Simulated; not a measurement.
# Screened interactions in MnO2 (Pyrolusite)

Aim: U, U′ and J for the Mn d shell of MnO2 (Pyrolusite).

Method: non-magnetic LDA, then constrained RPA, plane waves, PAW.

**1. The starting structure**

Symmetry: P4_2/mnm, No. 136, tetragonal system. The conventional cell has a = 4.398 Å, b = 4.398 Å, c = 2.873 Å, α = 90.00°, β = 90.00°, γ = 90.00°. Nearest to Mn lie 6 O at 1.88 to 1.90 Å. Nearest to O lie 3 Mn at 1.88 to 1.90 Å. Farther neighbours and most contacts between anions are not listed.

The cell and positions come from the Crystallography Open Database and are kept as given unless a step says otherwise. The program's search for lower electronic states was switched off, so nothing shows that the state found is the lowest. The default PAW set here is soft_2. Its files were made with PBE.

**2. LDA bands and orbital weights**

This step: DFT, LDA, plane waves, PAW.

input.yaml

```yaml
crystal:
  lattice:
    - [2.19915, 2.19915, 3.11006776]
    - [-2.19915, -2.19915, 3.11006776]
    - [2.03151778, -2.03151778, 0.0]
  atoms:
    - { symbol: Mn, position: [0.0, 0.0, 0.0] }
    - { symbol: Mn, position: [0.5, 0.5, 0.5] }
    - { symbol: O, position: [0.30515, 0.30515, 0.0] }
    - { symbol: O, position: [0.19485, 0.80515, 0.5] }
    - { symbol: O, position: [0.69485, 0.69485, 0.0] }
    - { symbol: O, position: [0.80515, 0.19485, 0.5] }
kpoints:
  mp_grid: { grid: [8, 8, 12] }
  band_path:
    path:
      - [[0.0, 0.0, 0.0], [0.0, 0.5, 0.0], [0.5, 0.5, 0.0], [0.0, 0.0, 0.0], [0.0, 0.0, 0.5], [0.0, 0.5, 0.5], [0.5, 0.5, 0.5], [0.0, 0.0, 0.5]]
      - [[0.0, 0.5, 0.0], [0.0, 0.5, 0.5]]
      - [[0.5, 0.5, 0.0], [0.5, 0.5, 0.5]]
    npoints: 10
hamiltonian:
  xc: lda
scf:
  occupations: { method: gaussian, width: 0.08 }
  n_extra_bands: 24
  max_iter: 150
  lower_state_search: "off"
output:
  eigenvalues: true
  fatbands: true
  write_density: true
  write_potential: true
  elf: true
  volumetric_format: npy
```

Started as:

```sh
> dft run input.yaml --threads 8 --pin off --max-ram 14745MiB --backend cpu --events-out ev --progress --plain --runs-dir out
```

Numbers of over 12 decimals in the logs are rounded to 6 here.

What it wrote:

```text
scf.n_extra_bands = 24 over 27 filled bands (N_el = 54.0): the run solves 51 bands
Engine: dft, aarch64-unknown-linux-gnu
Pseudopotentials: kind: paw
Pseudopotential: Mn, paw, valence charge 15, recommended cutoff 420 eV (normal), Mn.paw
Pseudopotential: O, paw, valence charge 6, recommended cutoff 420 eV (normal), O.paw
Functional definition: SPW92
  exchange = slater_x
  correlation = pw_c
Crystal: 6 atoms, lattice volume = 55.578 Å³
Basis set: ecut = 420 eV, 1073 PW (Γ)
Bands: 51, of which v1, the nominal top of the filled ones, is band 27 counted from 1 (26 counted from 0)
Symmetry: 16 space group operations
Space group: P42/mnm (ITA 136), of the structure as read, at distance tolerance 3.8e-5 Å
k-points: 105 of 768
Non-local potential: Mn, projectors of the file, l = 0: 3, l = 1: 2, l = 2: 3, l = 3: 1
Non-local potential: O, projectors of the file, l = 0: 2, l = 1: 2, l = 2: 1
PAW form: soft (Blöchl's): semilocal exchange-correlation on the pseudo side does not see the compensation charge
PAW frozen core: Mn, regenerated for the run's functional, and the local potential with it (the file was generated under x = pbe(κ = 0.804, μ = 0.219515), c = pbe(β = 0.066725))
PAW frozen core: O, regenerated for the run's functional, and the local potential with it (the file was generated under x = pbe(κ = 0.804, μ = 0.219515), c = pbe(β = 0.066725))
PAW one-centre angular grid: Mn, 590 points (default); XC on 64 Gauss nodes
PAW one-centre angular grid: O, 110 points (default); XC on 64 Gauss nodes
Initial density: superposition of atomic densities (neutral atoms: chi_scale 0, normalization atom), corrected by the library's trained network
Initial wavefunctions: pseudopotential atomic-orbital guess
Functional: x = slater, c = lda
SCF iter   1: F=—  HF=-9902.740502 eV  |F-HF|=—  |Δ(HF+E_count)|=         —  Δρ=2.17e-2  dr2=1.86e-1  ethr=1.77e-3  ⟨swp⟩=5.4  Hψ=21019  notcnv=0  defer=692
preconditioner: auto → LDOS  [metal: Δε(μ)=0.002 eV  Ē_g=19.987 eV  σ=0.080 eV  W_gap=0.02  n_scr=18 (ndim 8)  ℏωp=30.7 eV  f_vac=0.033  D(μ)=10.29/eV (n_scr^D=180)  β→1.0]
SCF iter   2: F=—  HF=-9902.708042 eV  |F-HF|=—  |Δ(HF+E_count)|=   3.25e-2  Δρ=1.30e-2  dr2=4.66e-2  ethr=3.44e-4  ⟨swp⟩=2.3  Hψ=8782  notcnv=0  defer=1784
SCF iter   3: F=—  HF=-9902.694188 eV  |F-HF|=—  |Δ(HF+E_count)|=   1.39e-2  Δρ=4.28e-3  dr2=3.35e-3  ethr=8.64e-5  ⟨swp⟩=2.0  Hψ=7140  notcnv=0  defer=1784
SCF iter   4: F=—  HF=-9902.693389 eV  |F-HF|=—  |Δ(HF+E_count)|=   7.98e-4  Δρ=2.60e-3  dr2=1.42e-3  ethr=6.21e-6  ⟨swp⟩=2.0  Hψ=6590  notcnv=0  defer=1784
SCF iter   5: F=—  HF=-9902.693096 eV  |F-HF|=—  |Δ(HF+E_count)|=   2.94e-4  Δρ=8.71e-4  dr2=3.50e-4  ethr=2.64e-6  ⟨swp⟩=1.0  Hψ=3571  notcnv=0  defer=1784
SCF iter   6: F=—  HF=-9902.693060 eV  |F-HF|=—  |Δ(HF+E_count)|=   3.55e-5  Δρ=3.41e-4  dr2=4.46e-5  ethr=6.48e-7  ⟨swp⟩=1.0  Hψ=3571  notcnv=0  defer=1784
SCF iter   7: F=—  HF=-9902.693053 eV  |F-HF|=—  |Δ(HF+E_count)|=   7.44e-6  Δρ=1.12e-4  dr2=4.18e-6  ethr=8.27e-8  ⟨swp⟩=1.0  Hψ=3571  notcnv=0  defer=1784
SCF iter   8: F=-9902.693052 eV  HF=-9902.693052 eV  |F-HF|=5.53e-8  |Δ(HF+E_count)|=   5.46e-7  Δρ=1.31e-5  dr2=9.48e-8  ethr=1.85e-10  ⟨swp⟩=9.1  Hψ=26898  notcnv=0
SCF 1 converged in 8 iterations: F = -9902.693052 eV  dr2 = 9.48e-8
  greatest PAW one-centre occupation: 1.000 electrons in one spin orbital (limit 2), on the Mn atom at site 1 (counted from 0), in its partial waves of l = 0
NSCF: frozen V_eff on 93 k-points
SCF converged after 8 iterations
Free energy (F): -9902.693052 eV
Harris-Foulkes:  -9902.693052 eV  (|F-HF|=5.53e-8)
Internal energy: -9902.657313 eV  (E = F + TS)
E sigma→0 (E₀):  -9902.675183 eV
Entropy (-TS):   -0.035739 eV (-5.956 meV/atom)
Fermi energy:    10.518110 eV
--- Per-component energies (eV) ---
  E_band       = -587.063569
  E_kinetic    = 1296.259075
  E_local      = -5473.791297  (includes V_loc(G=0)·N_el)
  E_nonlocal   = 676.531131
  E_hartree    = 2147.221872
  E_xc         = -514.104868
  E_vxc        = -661.249154  (∫ρ·V_xc dr)
  E_paw        = -3057.982492  (= ΣΔE_a)
  E_vpaw       = -719.245011  (= ΣTr[D̂ρ^β])
  E_aug_tail   = 0.009873  (compensation charges beyond the density's cutoff)
  E_ewald      = -4977.956201
  E_core_change = 1.155592  (= ΣΔE_core)
  E_smearing   = -0.035739  (= −TS)
  E_closure    = 0.000000  (closes the sum)
  Σ components = -9902.693052   (vs F -9902.693052, Δ=0.00e0)
--- Band table (eV; the first three rows and the last of 105) ---
  k-point 0: bands = [... 23 lower, 9.2977, 9.5265, 9.8561, 9.8561, 9.9199, 10.0175, 11.5442, 11.8634, ... 20 higher]
  k-point 1: bands = [... 23 lower, 9.3276, 9.8020, 9.9060, 9.9732, 10.1446, 10.1446, 11.6661, 11.8237, ... 20 higher]
  k-point 2: bands = [... 23 lower, 9.3232, 9.6771, 10.0592, 10.1646, 10.5869, 10.5869, 11.7069, 11.9552, ... 20 higher]
  k-point 104: bands = [... 23 lower, 8.5614, 10.3623, 10.3623, 10.4648, 10.4648, 10.9096, 10.9096, 13.2231, ... 20 higher]
```

Run time: 3.8 s. Hardware: 8 threads of Arm Neoverse V2, shared host; peak memory 0.55 GiB.

Electronic bands along the path, in eV, zero at the Fermi level:

```tsv
point	band 25	band 26	band 27	band 28	band 29	band 30	band 31	band 32
Γ	-0.99	-0.66	-0.66	-0.60	-0.50	1.03	1.35	3.56
halfway	-0.62	-0.41	-0.24	-0.22	-0.09	1.11	1.72	3.39
X	-0.27	-0.27	-0.03	-0.03	0.56	0.56	3.05	3.05
halfway	-0.49	-0.49	-0.33	-0.33	0.82	0.82	2.80	2.80
M	-0.92	-0.92	-0.65	-0.65	1.00	1.00	2.58	2.58
halfway	-0.89	-0.66	-0.21	-0.01	0.34	1.08	1.96	3.25
Γ	-0.99	-0.66	-0.66	-0.60	-0.50	1.03	1.35	3.56
halfway	-0.76	-0.40	-0.08	0.46	0.46	1.00	1.74	2.86
Z	-0.08	-0.08	0.12	0.12	1.00	1.00	2.24	2.24
halfway	-0.31	-0.31	-0.07	-0.07	1.05	1.05	1.73	1.73
R	-1.03	-1.03	-0.07	-0.07	1.10	1.10	1.50	1.50
halfway	-0.70	-0.70	-0.06	-0.06	0.86	0.86	1.84	1.84
A	-0.16	-0.16	-0.05	-0.05	0.39	0.39	2.70	2.70
halfway	-0.71	-0.07	-0.07	-0.02	0.60	1.17	1.41	2.64
Z	-0.08	-0.08	0.12	0.12	1.00	1.00	2.24	2.24
jump to X	-0.27	-0.27	-0.03	-0.03	0.56	0.56	3.05	3.05
halfway	-0.32	-0.32	0.31	0.31	0.66	0.66	1.97	1.97
R	-1.03	-1.03	-0.07	-0.07	1.10	1.10	1.50	1.50
jump to M	-0.92	-0.92	-0.65	-0.65	1.00	1.00	2.58	2.58
halfway	-0.28	-0.28	-0.03	-0.03	0.51	0.51	2.79	2.79
A	-0.16	-0.16	-0.05	-0.05	0.39	0.39	2.70	2.70
```

Of the projections kept (Mn 3d, O 2p), the largest for each band there; the rest of the weight can lie on other orbitals:

```tsv
point	band 25	band 26	band 27	band 28	band 29	band 30	band 31	band 32
Γ	Mn 3d 0.99	Mn 3d 1.00	Mn 3d 1.00	Mn 3d 0.85	Mn 3d 0.56	Mn 3d 0.81	Mn 3d 0.67	Mn 3d 0.53
X	Mn 3d 0.81	Mn 3d 0.81	Mn 3d 0.81	Mn 3d 0.81	Mn 3d 0.70	Mn 3d 0.70	Mn 3d 0.55	Mn 3d 0.55
M	Mn 3d 0.95	Mn 3d 0.95	Mn 3d 1.00	Mn 3d 1.00	Mn 3d 0.60	Mn 3d 0.60	Mn 3d 0.63	Mn 3d 0.63
Γ	Mn 3d 0.99	Mn 3d 1.00	Mn 3d 1.00	Mn 3d 0.85	Mn 3d 0.56	Mn 3d 0.81	Mn 3d 0.67	Mn 3d 0.53
Z	Mn 3d 0.96	Mn 3d 0.96	Mn 3d 0.72	Mn 3d 0.72	Mn 3d 0.60	Mn 3d 0.60	Mn 3d 0.64	Mn 3d 0.64
R	Mn 3d 0.98	Mn 3d 0.98	Mn 3d 0.97	Mn 3d 0.97	Mn 3d 0.61	Mn 3d 0.61	Mn 3d 0.76	Mn 3d 0.76
```

Valence density in the ab plane at fractional z = 0.000, with atoms of Mn and O within 0.2 Å of it. It is the smooth field of the valence electrons, not physical close to the nuclei.

Values in e/Å³, 14 rows by 14 columns, each cell a mean:
```
17  9  2  0  0  0  0  0  0  0  0  1  4 12
 5  3  1  0  0  0  0  0  0  1  1  1  1  4
 1  0  0  0  0  0  0  0  1  3  3  2  1  1
 0  0  0  0  0  0  0  1  3  6  6  3  1  0
 0  0  0  0  0  0  0  1  3  6  6  3  1  0
 0  0  0  0  0  0  0  1  1  3  3  1  0  0
 0  0  0  0  0  0  0  0  1  1  1  0  0  0
 0  0  1  1  2  2  1  0  0  0  0  0  0  0
 0  0  1  4  5  4  2  0  0  0  0  0  0  0
 0  0  2  5  7  5  2  0  0  0  0  0  0  0
 0  1  1  3  5  4  1  0  0  0  0  0  0  0
 2  1  1  1  2  1  1  0  0  0  0  0  1  2
13  6  1  1  0  0  0  0  0  0  0  0  3  9
24 13  2  0  0  0  0  0  0  0  0  1  5 17
```
Columns run along a (4.4 Å), rows up along b (4.4 Å). Atoms in or near the plane, at fractional coordinates: Mn at (0.00, 0.00), O at (0.31, 0.31), O at (0.69, 0.69).

Electrostatic potential energy in the ab plane at fractional z = 0.000, with atoms of Mn and O within 0.2 Å of it. With pseudopotentials it is smooth inside the atoms' cores, unlike the true potential.

Ten even steps from '0' (-46 eV) to '9' (16 eV), each cell a mean:
```
01489999999720
23689999988752
67899999633577
99999998410389
99999998411389
99999998644699
99999999888999
99975689999999
99731269999999
99620159999999
78732379999988
35776799999864
01589999999731
00379999999620
```
Columns run along a (4.4 Å; values clipped at the 3rd and 97th percentile), rows up along b (4.4 Å). Atoms in or near the plane, at fractional coordinates: Mn at (0.00, 0.00), O at (0.31, 0.31), O at (0.69, 0.69).

(Continued in part 2 of 2.)

[Paths, hosts, dates, memory and timing lines, banners, echoed tables and standing remarks are left out of the program output.]

[Logs are printed without paths, hosts, clocks, repeated set-up lines and the standing remarks that a program may print on its own settings, such as how far it seeks lower states.]

[Runs of the session that timed out or met a known fault of the program may be left out.]

[Hosts, paths, dates, database ids (printed as entryN), source tags and the programs' standing remarks are cut or masked in the printed files.]
